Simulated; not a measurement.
Computed results, one entry a study.

## Antifluorite-type Na2S, size series (48 atoms): a short ab initio trajectory

The cell holds 48 atoms: 16 S and 32 Na. Cell: a = 13.080 Å, b = 13.080 Å, c = 6.540 Å, α = 90.0°, β = 90.0°, γ = 90.0°. It derives from Na2S (fluorite-type), repeated 2×2×1. fluorite-type Na2S (a = 6.54 A), 2 x 2 x 1 conventional cells; every coordinate displaced by a Gaussian of 0.03 A.

| Property | Result |
| --- | --- |
| method | Kohn-Sham DFT, r2SCAN, PAW (set soft_2), plane waves |
| program | unnamed code |
| settings of one run | cutoff 500 eV, 1×1×2 k-mesh, fixed occupations |
| cost | 2 runs, 11 min in all on 4 threads of Arm Neoverse V2, shared host (the runs of this entry) |
| notes | The run spans 0.11 ps, too short for its means to be equilibrium values. The pressure of a single frame lacks the kinetic term, about 0.11 GPa here. |
| mean temperature, second half | 182.1 K |
| temperature swing, second half | 17.18 K |
| slope of the conserved energy against time, by least squares | 0.1019 meV/atom/ps |
| free energy per atom | -1295.5925 eV/atom |
| density | 1.853 g/cm³ |
| pressure | 0.1231 GPa |
| r.m.s. force component | 0.2497 eV/Å |
| spacing of highest filled and lowest empty level | 2.911 eV |
| wall time of the 2 DFT runs | 11 min |

Over the second half of 112 fs the temperature averages 182 K with swings of 17 K r.m.s. The conserved energy stays within 0.037 meV/atom, peak to peak. The mean temperature of 182 K lies well off the 300 K of the input, so the thermostat hasn't yet brought the run to equilibrium.

[Hosts, paths, dates, database ids (printed as entryN), source tags and the programs' standing remarks are cut or masked in the printed files.]
